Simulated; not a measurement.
# CeO2/CaF2: short-period superlattices, part 4 of 5

Wanted: band edges and complex bands along the stacking of CeO2/CaF2. The crystals are CeO2 fluorite(111) and CaF2 fluorite(111), on a common net of side 3.878 Å (+0.4 % and -0.5 % against typed lattice constants near PBE's). Layer spacings come from each crystal relaxed along the normal on that net, and the joins take bond lengths estimated from both crystals. The stacks are then relaxed. The first steps treat the bulk crystals alone.

PBE DFT, plane waves, PAW files (the session's first sound run).

So far. Step 8 (Minibands and complex bands along the stacking, atomic …): At +1.02 eV, the grid energy nearest the filling level (the middle of the gap on the SCF mesh), the slowest state at the listed wavevectors decays with κ = 0.59 Å⁻¹, its amplitude falling by e over 1.7 Å. Step 9 (Relaxing the interfaces, stack CeO2 3 / CaF2 12, atomic …): The largest force component on a free atom ends at 0.011 eV/Å.

## Step 10: Band edges of the superlattice, atomic layers of each crystal 3×12

Another period, with its own band edges.

File input.yaml:

```yaml
crystal:
  lattice:
    - [3.878, 0.0, 0.0]
    - [-1.939, 3.3584465159, 0.0]
    - [-1.939, 1.119482172, 15.9323803571]
  atoms:
    - { symbol: O, position: [0.0001186699, -0.0001186699, 0.0003557256] }
    - { symbol: Ce, position: [0.3497463941, 0.6502536059, 0.0492391822] }
    - { symbol: O, position: [0.6993741183, 0.3006258817, 0.0981226389] }
    - { symbol: F, position: [0.4009906799, 0.5990093201, 0.2029720766] }
    - { symbol: Ca, position: [0.7501696386, 0.2498303614, 0.2505090017] }
    - { symbol: F, position: [0.1000580678, -0.1000580678, 0.300174148] }
    - { symbol: F, position: [0.800064243, 0.199935757, 0.4001925874] }
    - { symbol: Ca, position: [0.1499281468, -0.1499281468, 0.4497842763] }
    - { symbol: F, position: [0.4998231899, 0.5001768101, 0.4994694595] }
    - { symbol: F, position: [0.1996695982, -0.1996695982, 0.5990089049] }
    - { symbol: Ca, position: [0.5495646413, 0.4504353587, 0.6486940882] }
    - { symbol: F, position: [0.8994285452, 0.1005714548, 0.6982857771] }
    - { symbol: F, position: [0.5994347203, 0.4005652797, 0.7983042165] }
    - { symbol: Ca, position: [0.9493231495, 0.0506768505, 0.8479693627] }
    - { symbol: F, position: [0.2985021083, -0.2985021083, 0.8955062879] }
kpoints:
  mp_grid: { grid: [8, 8, 2] }
  band_path: { path: [VBM, CBM], npoints: 24 }
scf:
  occupations: { method: fixed }
  max_iter: 120
hamiltonian:
  xc: pbe
output:
  eigenvalues: true
  write_potential: true
  write_density: true
  volumetric_format: npy
```

Started as:

```console
dft run input.yaml --threads 4 --pin off --max-ram 10240MiB --backend cpu --events-out ev --progress --plain --runs-dir out
```

Numbers of over 12 decimals in the logs are rounded to 6 here.

What it wrote:

```text
[...]
Crystal: 15 atoms, lattice volume = 207.504 Å³
Basis set: ecut = 420 eV, 4121 PW (Γ)
Bands: 75, of which v1, the nominal top of the filled ones, is band 60 counted from 1 (59 counted from 0)
Symmetry: 4 space group operations
k-points: 42 of 128
[...]
SCF iter   1: F=—  HF=-21474.684471 eV  |F-HF|=—  |Δ(HF+E_count)|=         —  Δρ=3.49e-3  dr2=7.06e-2  ethr=1.77e-3  ⟨swp⟩=4.1  Hψ=10297  notcnv=0  defer=352
[...]
SCF iter  10: F=-21474.669353 eV  HF=-21474.669353 eV  |F-HF|=1.71e-8  |Δ(HF+E_count)|=   6.82e-8  Δρ=2.14e-6  dr2=9.41e-9  ethr=8.33e-11  ⟨swp⟩=16.5  Hψ=15972  notcnv=0
SCF 1 converged in 10 iterations: F = -21474.669353 eV  dr2 = 9.41e-9
[...]
SCF converged after 10 iterations
Free energy (F): -21474.669353 eV
[...]
Internal energy: -21474.669353 eV  (E = F + TS)
E sigma→0 (E₀):  -21474.669353 eV
Fermi energy:    5.927848 eV
[...]
--- Band table (eV; the first three rows and the last of 42) ---
  k-point 0: bands = [... 56 lower, 4.7560, 5.1714, 5.7997, 5.7998, 8.0546, 8.0546, 8.0941, 8.3070, ... 11 higher]
  k-point 1: bands = [... 56 lower, 4.7627, 5.1677, 5.7999, 5.7999, 8.0546, 8.0546, 8.0939, 8.3071, ... 11 higher]
  k-point 2: bands = [... 56 lower, 4.6447, 5.2278, 5.7914, 5.8192, 8.0525, 8.0770, 8.1044, 8.3023, ... 11 higher]
  k-point 41: bands = [... 56 lower, 5.0684, 5.4822, 5.6832, 5.7362, 8.0114, 8.0371, 8.0847, 8.1229, ... 11 higher]
```

The job ended after 56 s (4 threads of Intel Xeon Platinum 8488C (Sapphire Rapids), shared host; peak memory 0.99 GiB; 3.7 min of CPU time).

This step gave:

```yaml
free_energy: -21474.6694 eV
gap_on_the_k_mesh: 2.084 eV
gap_on_path: 2.072 eV, by band count; negative where bands overlap
edge_places_on_path: 0, 0.4965 1/A along the path
```

The electronic bands at the labelled points (eV, zero at the Fermi level (highest filled level under fixed occupations); v1 is the highest filled band, c1 the lowest empty one):

```csv
point,v4,v3,v2,v1,c1,c2,c3,c4
VBM,-1.19,-0.52,-0.32,0.01,2.12,2.16,2.21,2.29
halfway,-1.04,-0.50,-0.30,-0.06,2.11,2.14,2.18,2.21
CBM,-0.86,-0.45,-0.24,-0.19,2.08,2.11,2.16,2.20
```

The searched edges give 2.07 eV, against 2.08 eV on the mesh.

## Step 11: Minibands and complex bands along the stacking, atomic layers of each crystal 3×12

This step: PBE DFT, plane waves, PAW files; complex bands by layer matching along the plane's normal.

The whole cell is now the period, so open channels are minibands and Im kz is the decay through the stack.

input.yaml: that of step 10 with these lines changed.

```diff
@@ -23,3 +23,2 @@
   mp_grid: { grid: [8, 8, 2] }
-  band_path: { path: [VBM, CBM], npoints: 24 }
 scf:
@@ -31,4 +30,6 @@
   eigenvalues: true
-  write_potential: true
-  write_density: true
-  volumetric_format: npy
+  transmission:
+    leads: [[0, 0]]
+    kpoints: [[0.0, 0.0], [-0.5, 0.0]]
+    e_range: [-1.5, 3.57]
+    de: 0.07
```

What it wrote:

```text
[...]
Crystal: 15 atoms, lattice volume = 207.504 Å³
Basis set: ecut = 420 eV, 4121 PW (Γ)
Bands: 75, of which v1, the nominal top of the filled ones, is band 60 counted from 1 (59 counted from 0)
Symmetry: 4 space group operations
k-points: 42 of 128
[...]
SCF iter   1: F=—  HF=-21474.684471 eV  |F-HF|=—  |Δ(HF+E_count)|=         —  Δρ=3.49e-3  dr2=7.06e-2  ethr=1.77e-3  ⟨swp⟩=4.1  Hψ=10297  notcnv=0  defer=352
[...]
SCF iter  10: F=-21474.669353 eV  HF=-21474.669353 eV  |F-HF|=1.71e-8  |Δ(HF+E_count)|=   6.82e-8  Δρ=2.14e-6  dr2=9.41e-9  ethr=8.33e-11  ⟨swp⟩=16.5  Hψ=15972  notcnv=0
SCF 1 converged in 10 iterations: F = -21474.669353 eV  dr2 = 9.41e-9
[...]
transmission: 25 of 50 steps passed
transmission: 50 of 50 steps passed
SCF converged after 10 iterations
Free energy (F): -21474.669353 eV
[...]
Internal energy: -21474.669353 eV  (E = F + TS)
E sigma→0 (E₀):  -21474.669353 eV
Fermi energy:    5.927848 eV
[...]
--- Band table (eV; the first three rows and the last of 42) ---
  k-point 0: bands = [... 56 lower, 4.7560, 5.1714, 5.7997, 5.7998, 8.0546, 8.0546, 8.0941, 8.3070, ... 11 higher]
  k-point 1: bands = [... 56 lower, 4.7627, 5.1677, 5.7999, 5.7999, 8.0546, 8.0546, 8.0939, 8.3071, ... 11 higher]
  k-point 2: bands = [... 56 lower, 4.6447, 5.2278, 5.7914, 5.8192, 8.0525, 8.0770, 8.1044, 8.3023, ... 11 higher]
  k-point 41: bands = [... 56 lower, 5.0684, 5.4822, 5.6832, 5.7362, 8.0114, 8.0371, 8.0847, 8.1229, ... 11 higher]
--- Transmission ---
  basis      : 121 plane waves across, 25 finite elements along
  points     : 2, as listed
[...]
channels       : 0.000000e0 a spin
[...]
slowest decay  : 0.5985 /Å at (0.0000, 0.0000)
```

The job ended after 18 s (4 threads; peak memory 0.97 GiB).

Numbers from this step:

```yaml
decay_constant_at_the_filling_level_zone_centre: 0.5985 Å⁻¹
decay_constant_at_the_filling_level_slowest_listed_point: 0.5985 Å⁻¹
```

Lower lead, k parallel (0, 0); values up to 1.131 1/Å, a degenerate pair printed once or twice; energies at which all values exceed this have no row. The Im kz of the slowest decaying states by energy, zero at the highest filled level on the SCF mesh:

```csv
energy (eV),decay 1 (Å⁻¹),decay 2 (Å⁻¹),decay 3 (Å⁻¹),decay 4 (Å⁻¹)
-1.5000,0.311,0.579,0.579,0.716
-1.2200,0.214,0.656,0.721,0.971
-1.0100,0.273,0.692,0.726,0.983
-0.7300,0.222,0.720,0.732,0.999
-0.5200,0.389,0.724,0.736,1.01
-0.2400,0.467,0.680,0.741,1.03
-0.0300,0.504,0.694,0.694,0.744
0.2500,0.538,0.734,0.759,0.804
0.5300,0.563,0.730,0.763,0.864
0.7400,0.578,0.726,0.764,0.901
1.0200,0.599,0.714,0.766,0.963
1.2300,0.620,0.691,0.770,1.000
1.5100,0.650,0.778,0.986,-
1.7200,0.641,0.790,0.976,-
2.0000,0.537,0.691,0.829,0.867
2.2800,0.463,0.766,0.805,0.877
2.4900,0.517,0.732,0.751,0.962
2.7700,0.326,0.662,0.810,0.843
2.9800,0.461,0.702,0.849,0.853
3.2600,0.465,0.724,0.888,0.888
3.4700,0.457,0.736,0.835,0.899
```

Lower lead, k parallel (-0.5, 0); values up to 1.131 1/Å, a degenerate pair printed once or twice; energies at which all values exceed this have no row. Table of Im kz of the slowest decaying states by energy, zero at the highest filled level on the SCF mesh:

```csv
energy (eV),decay 1 (Å⁻¹),decay 2 (Å⁻¹),decay 3 (Å⁻¹),decay 4 (Å⁻¹)
-1.5000,0.312,0.580,0.606,0.700
-1.2200,0.404,0.643,0.665,0.697
-1.0100,0.421,0.585,0.690,0.706
-0.7300,0.541,0.590,0.763,0.768
-0.5200,0.586,0.786,0.795,0.835
-0.2400,0.338,0.543,0.820,0.824
-0.0300,0.619,0.834,0.849,0.994
0.2500,0.694,0.728,0.816,0.889
0.5300,0.713,0.807,0.929,1.05
0.7400,0.727,0.822,0.962,1.04
1.0200,0.741,0.835,1.01,1.06
1.2300,0.749,0.814,0.871,0.981
1.5100,0.759,0.777,0.933,1.05
1.7200,0.756,0.769,0.957,1.04
2.0000,0.707,0.818,0.830,0.980
2.2800,0.693,0.719,1.02,1.04
2.4900,0.668,0.781,0.839,1.06
2.7700,0.715,0.719,0.985,0.990
2.9800,0.599,0.681,0.734,1.04
3.2600,0.672,0.710,0.761,1.05
3.4700,0.671,0.709,0.782,1.04
```

At +1.02 eV, the grid energy nearest the filling level (the middle of the gap on the SCF mesh), the slowest state at the listed wavevectors decays with κ = 0.599 Å⁻¹, its amplitude falling by e over 1.7 Å.

## Step 12: Relaxing the interfaces, stack CeO2 12 / CaF2 12, atomic layers of each crystal 12×12

This step: PBE DFT, plane waves, PAW files.

System of this step: CeO2 (12) / CaF2 (12). The cell holds 24 atoms: 8 O, 4 Ce, 8 F and 4 Ca. Its edges and angles: a = 3.878 Å, b = 3.878 Å, c = 25.455 Å, α = 85.6°, β = 94.4°, γ = 120.0°. Regions: 0: CeO2, 12 atoms (8 O and 4 Ce); 1: CaF2, 12 atoms (8 F and 4 Ca). The structure's axis is c.

The stack is relaxed at a fixed cell, since the spacings at the joins were only estimated. The total length stays as laid.

File input.yaml:

```yaml
crystal:
  lattice:
    - [3.878, 0.0, 0.0]
    - [-1.939, 3.3584465159, 0.0]
    - [-1.939, 1.119482172, 25.3561839147]
  atoms:
    - { symbol: O, position: [0.0, 0.0, 0.0] }
    - { symbol: Ce, position: [0.343646365, 0.656353635, 0.0309390949] }
    - { symbol: O, position: [0.6872927299, 0.3127072701, 0.0618781898] }
    - { symbol: O, position: [0.3746285569, 0.6253714431, 0.1238856708] }
    - { symbol: Ce, position: [0.7182749219, 0.2817250781, 0.1548247657] }
    - { symbol: O, position: [0.0619212868, -0.0619212868, 0.1857638605] }
    - { symbol: O, position: [0.7492571138, 0.2507428862, 0.2477713415] }
    - { symbol: Ce, position: [0.0929034788, -0.0929034788, 0.2787104364] }
    - { symbol: O, position: [0.4365498438, 0.5634501562, 0.3096495313] }
    - { symbol: O, position: [0.1238856708, -0.1238856708, 0.3716570123] }
    - { symbol: Ce, position: [0.4675320357, 0.5324679643, 0.4025961072] }
    - { symbol: O, position: [0.8111784007, 0.1888215993, 0.4335352021] }
    - { symbol: F, position: [0.4986312212, 0.5013687788, 0.4958936635] }
    - { symbol: Ca, position: [0.8425320357, 0.1574679643, 0.5275961072] }
    - { symbol: F, position: [0.1864328503, -0.1864328503, 0.5592985509] }
    - { symbol: F, position: [0.8740026642, 0.1259973358, 0.6220079927] }
    - { symbol: Ca, position: [0.2179034788, -0.2179034788, 0.6537104364] }
    - { symbol: F, position: [0.5618042934, 0.4381957066, 0.6854128801] }
    - { symbol: F, position: [0.2493741073, -0.2493741073, 0.7481223219] }
    - { symbol: Ca, position: [0.5932749219, 0.4067250781, 0.7798247657] }
    - { symbol: F, position: [0.9371757365, 0.0628242635, 0.8115272094] }
    - { symbol: F, position: [0.6247455504, 0.3752544496, 0.8742366512] }
    - { symbol: Ca, position: [0.968646365, 0.031353635, 0.9059390949] }
    - { symbol: F, position: [0.3125471795, -0.3125471795, 0.9376415386] }
kpoints:
  mp_grid: { grid: [8, 8, 2] }
scf:
  occupations: { method: fixed }
  max_iter: 120
hamiltonian:
  xc: pbe
output:
  eigenvalues: false
  forces: true
relax:
  f_tol: 0.02
  max_steps: 40
```

What it wrote:

```text
[...]
Crystal: 24 atoms, lattice volume = 330.240 Å³
Basis set: ecut = 420 eV, 6535 PW (Γ), exchange–correlation on 54×54×360 points (8 copies of the dense FFT grid, shifted against one another)
Bands: 120, of which v1, the nominal top of the filled ones, is band 96 counted from 1 (95 counted from 0)
Symmetry: 4 space group operations
k-points: 42 of 128
[...]
- { symbol: Ca, position: [0.218048, -0.218048, 0.654145] }
    - { symbol: F, position: [0.561816, 0.438184, 0.685449] }
    - { symbol: F, position: [0.249362, -0.249362, 0.748087] }
    - { symbol: Ca, position: [0.593130, 0.406870, 0.779390] }
    - { symbol: F, position: [0.936879, 0.063121, 0.810637] }
    - { symbol: F, position: [0.624521, 0.375479, 0.873564] }
    - { symbol: Ca, position: [0.968284, 0.031716, 0.904853] }
    - { symbol: F, position: [0.311526, -0.311526, 0.934578] }
[...]
[key lines of the parts left out:]
SCF converged after 6 iterations
Free energy (F): -44622.162118 eV
Fermi energy:    7.737328 eV
```

The job ended after 64 s (4 threads; peak memory 1.8 GiB).

Step by step:

```csv
step,energy less that of the first step (eV),largest force component (eV/Å)
1,0.0000,0.6317
2,-0.0536,0.1987
3,-0.0565,0.1974
4,-0.0611,0.0160
5,-0.0611,0.0160
```

The atoms that moved most (Å):

```csv
atom,dx,dy,dz,length
F24,0.000,0.000,-0.078,0.078
F13,0.000,0.000,0.078,0.078
O12,0.000,0.000,-0.034,0.034
O1,0.000,0.000,0.034,0.034
Ca23,0.000,0.000,-0.028,0.028
Ca14,0.000,0.000,0.028,0.028
Ce11,0.000,0.000,-0.023,0.023
Ce2,0.000,0.000,0.023,0.023
```

Final coordinates:

```cif
data_structure
_symmetry_space_group_name_H-M 'P 1'
_symmetry_Int_Tables_number 1
_cell_length_a 3.8780
_cell_length_b 3.8780
_cell_length_c 25.4548
_cell_angle_alpha 85.631
_cell_angle_beta 94.369
_cell_angle_gamma 120.000
_cell_volume 330.24
loop_
_atom_site_label
_atom_site_type_symbol
_atom_site_fract_x
_atom_site_fract_y
_atom_site_fract_z
_atom_site_occupancy
O1 O 0.00045 0.99955 0.00134 1
Ce2 Ce 0.34395 0.65605 0.03186 1
O3 O 0.68757 0.31243 0.06272 1
O4 O 0.37469 0.62531 0.12407 1
Ce5 Ce 0.71834 0.28166 0.15503 1
O6 O 0.06195 0.93805 0.18584 1
O7 O 0.74923 0.25077 0.24770 1
Ce8 Ce 0.09283 0.90717 0.27850 1
O9 O 0.43649 0.56351 0.30946 1
O10 O 0.12361 0.87639 0.37082 1
Ce11 Ce 0.46723 0.53277 0.40168 1
O12 O 0.81073 0.18927 0.43219 1
F13 F 0.49965 0.50035 0.49896 1
Ca14 Ca 0.84289 0.15711 0.52868 1
F15 F 0.18666 0.81334 0.55997 1
F16 F 0.87430 0.12570 0.62290 1
Ca17 Ca 0.21805 0.78195 0.65415 1
F18 F 0.56182 0.43818 0.68545 1
F19 F 0.24936 0.75064 0.74809 1
Ca20 Ca 0.59313 0.40687 0.77939 1
F21 F 0.93688 0.06312 0.81064 1
F22 F 0.62452 0.37548 0.87356 1
Ca23 Ca 0.96828 0.03172 0.90485 1
F24 F 0.31153 0.68847 0.93458 1
```

The largest force component on a free atom ends at 0.016 eV/Å.

## Step 13: Band edges of the superlattice, atomic layers of each crystal 12×12

Another period, with its own band edges.

File input.yaml:

```yaml
crystal:
  lattice:
    - [3.878, 0.0, 0.0]
    - [-1.939, 3.3584465159, 0.0]
    - [-1.939, 1.119482172, 25.3561839147]
  atoms:
    - { symbol: O, position: [0.0004468715, -0.0004468715, 0.0013412215] }
    - { symbol: Ce, position: [0.3439523896, 0.6560476104, 0.0318574764] }
    - { symbol: O, position: [0.6875720632, 0.3124279368, 0.0627164997] }
    - { symbol: O, position: [0.374690304, 0.625309696, 0.1240711058] }
    - { symbol: Ce, position: [0.7183446102, 0.2816553898, 0.1550339413] }
    - { symbol: O, position: [0.0619460357, -0.0619460357, 0.1858381109] }
    - { symbol: O, position: [0.749232365, 0.250767635, 0.2476970912] }
    - { symbol: Ce, position: [0.0928337905, -0.0928337905, 0.2785012608] }
    - { symbol: O, position: [0.4364880967, 0.5635119033, 0.3094640963] }
    - { symbol: O, position: [0.1236063375, -0.1236063375, 0.3708187024] }
    - { symbol: Ce, position: [0.4672260111, 0.5327739889, 0.4016777257] }
    - { symbol: O, position: [0.8107315291, 0.1892684709, 0.4321939806] }
    - { symbol: F, position: [0.4996525283, 0.5003474717, 0.4989574924] }
    - { symbol: Ca, position: [0.8428940815, 0.1571059185, 0.5286821959] }
    - { symbol: F, position: [0.1866569862, -0.1866569862, 0.5599709751] }
    - { symbol: F, position: [0.8742994325, 0.1257005675, 0.6228981592] }
    - { symbol: Ca, position: [0.2180484268, -0.2180484268, 0.6541452405] }
    - { symbol: F, position: [0.5618161559, 0.4381838441, 0.6854485222] }
    - { symbol: F, position: [0.2493622448, -0.2493622448, 0.7480866799] }
    - { symbol: Ca, position: [0.5931299739, 0.4068700261, 0.7793899616] }
    - { symbol: F, position: [0.9368789682, 0.0631210318, 0.8106370429] }
    - { symbol: F, position: [0.6245214145, 0.3754785855, 0.873564227] }
    - { symbol: Ca, position: [0.9682843192, 0.0317156808, 0.9048530062] }
    - { symbol: F, position: [0.3115258724, -0.3115258724, 0.9345777097] }
kpoints:
  mp_grid: { grid: [8, 8, 2] }
  band_path: { path: [VBM, CBM], npoints: 24 }
scf:
  occupations: { method: fixed }
  max_iter: 120
hamiltonian:
  xc: pbe
output:
  eigenvalues: true
  write_potential: true
  write_density: true
  volumetric_format: npy
```

What it wrote:

```text
[...]
Crystal: 24 atoms, lattice volume = 330.240 Å³
Basis set: ecut = 420 eV, 6535 PW (Γ)
Bands: 120, of which v1, the nominal top of the filled ones, is band 96 counted from 1 (95 counted from 0)
Symmetry: 4 space group operations
k-points: 42 of 128
[...]
--- Band table (eV; the first three rows and the last of 42) ---
  k-point 0: bands = [... 92 lower, 7.3032, 7.3032, 7.3132, 7.3132, 9.7148, 9.8072, 9.8072, 9.8149, ... 20 higher]
  k-point 1: bands = [... 92 lower, 7.3032, 7.3032, 7.3133, 7.3133, 9.7149, 9.8072, 9.8072, 9.8149, ... 20 higher]
  k-point 2: bands = [... 92 lower, 7.3509, 7.3924, 7.4888, 7.5499, 9.7218, 9.7973, 9.8091, 9.8188, ... 20 higher]
  k-point 41: bands = [... 92 lower, 7.2708, 7.2974, 7.4543, 7.4833, 9.6748, 9.7148, 9.7157, 9.7614, ... 20 higher]
[key lines of the parts left out:]
SCF converged after 13 iterations
Free energy (F): -44622.162713 eV
Fermi energy:    7.736981 eV
```

The job ended after 3.9 min (4 threads; peak memory 1.9 GiB).

The searched edges give 1.94 eV, as on the mesh.

Between step 7 and this run (24 atoms and atomic layers of each crystal 12×12) the value for the gap on the k-mesh moves from 2.09 eV to 1.94 eV.

## Step 14: Minibands and complex bands along the stacking, atomic layers of each crystal 12×12

This step: PBE DFT, plane waves, PAW files; complex bands by layer matching along the plane's normal.

The whole cell is now the period, so open channels are minibands and Im kz is the decay through the stack.

input.yaml: that of step 13 with these lines changed.

```diff
@@ -32,3 +32,2 @@
   mp_grid: { grid: [8, 8, 2] }
-  band_path: { path: [VBM, CBM], npoints: 24 }
 scf:
@@ -40,4 +39,6 @@
   eigenvalues: true
-  write_potential: true
-  write_density: true
-  volumetric_format: npy
+  transmission:
+    leads: [[0, 0]]
+    kpoints: [[0.0, 0.0], [-0.5, 0.0]]
+    e_range: [-1.5, 3.44]
+    de: 0.07
```

What it wrote:

```text
[...]
Crystal: 24 atoms, lattice volume = 330.240 Å³
Basis set: ecut = 420 eV, 6535 PW (Γ)
Bands: 120, of which v1, the nominal top of the filled ones, is band 96 counted from 1 (95 counted from 0)
Symmetry: 4 space group operations
k-points: 42 of 128
[...]
k-point 41: bands = [... 92 lower, 7.2708, 7.2974, 7.4543, 7.4833, 9.6748, 9.7148, 9.7157, 9.7614, ... 20 higher]
--- Transmission ---
  basis      : 121 plane waves across, 40 finite elements along
  points     : 2, as listed
[...]
crystal 0  : O8Ce4F8Ca4, at the sites [0, 0], period 25.3562 Å: whole cells are its period
[...]
channels       : 0.000000e0 a spin
[...]
slowest decay  : 0.5312 /Å at (0.0000, 0.0000)
[key lines of the parts left out:]
SCF converged after 13 iterations
Free energy (F): -44622.162713 eV
Fermi energy:    7.736981 eV
```

Elapsed: 41 s, on 4 threads; peak memory 1.8 GiB; 2.2 min of CPU time.

Lower lead, k parallel (0, 0); values up to 0.7107 1/Å, a degenerate pair printed once or twice; energies at which all values exceed this have no row. Im kz of the slowest decaying states against energy, zero at the highest filled level on the SCF mesh:

```csv
energy (eV),decay 1 (Å⁻¹),decay 2 (Å⁻¹),decay 3 (Å⁻¹),decay 4 (Å⁻¹)
-1.5000,0.169,0.581,0.610,-
-1.2200,0.229,0.559,0.609,-
-1.0100,0.110,0.461,0.543,0.608
-0.7300,0.250,0.500,0.500,0.563
-0.5200,0.339,0.492,0.594,-
-0.2400,0.427,0.617,0.639,0.639
-0.0300,0.462,0.631,-,-
0.2500,0.494,0.644,-,-
0.5300,0.516,0.654,-,-
0.7400,0.526,0.660,-,-
1.0200,0.531,0.668,-,-
1.2300,0.526,0.676,-,-
1.5100,0.497,0.696,-,-
1.7200,0.447,0.680,-,-
2.0000,0.276,0.697,-,-
2.2800,0.316,-,-,-
2.4900,0.349,0.421,0.703,0.703
2.7700,0.163,0.465,0.511,-
2.9800,0.378,0.571,0.641,-
3.2600,0.416,0.627,0.698,-
```

At +0.95 eV, the grid energy nearest the filling level (the middle of the gap on the SCF mesh), the slowest state at the listed wavevectors decays with κ = 0.531 Å⁻¹, its amplitude falling by e over 1.9 Å.

[end of part 4 of 5]

[Logs are printed without paths, hosts, clocks, repeated set-up lines and the standing remarks that a program may print on its own settings, such as how far it seeks lower states.]

[Hosts, paths, dates, database ids (printed as entryN), source tags and the programs' standing remarks are cut or masked in the printed files.]
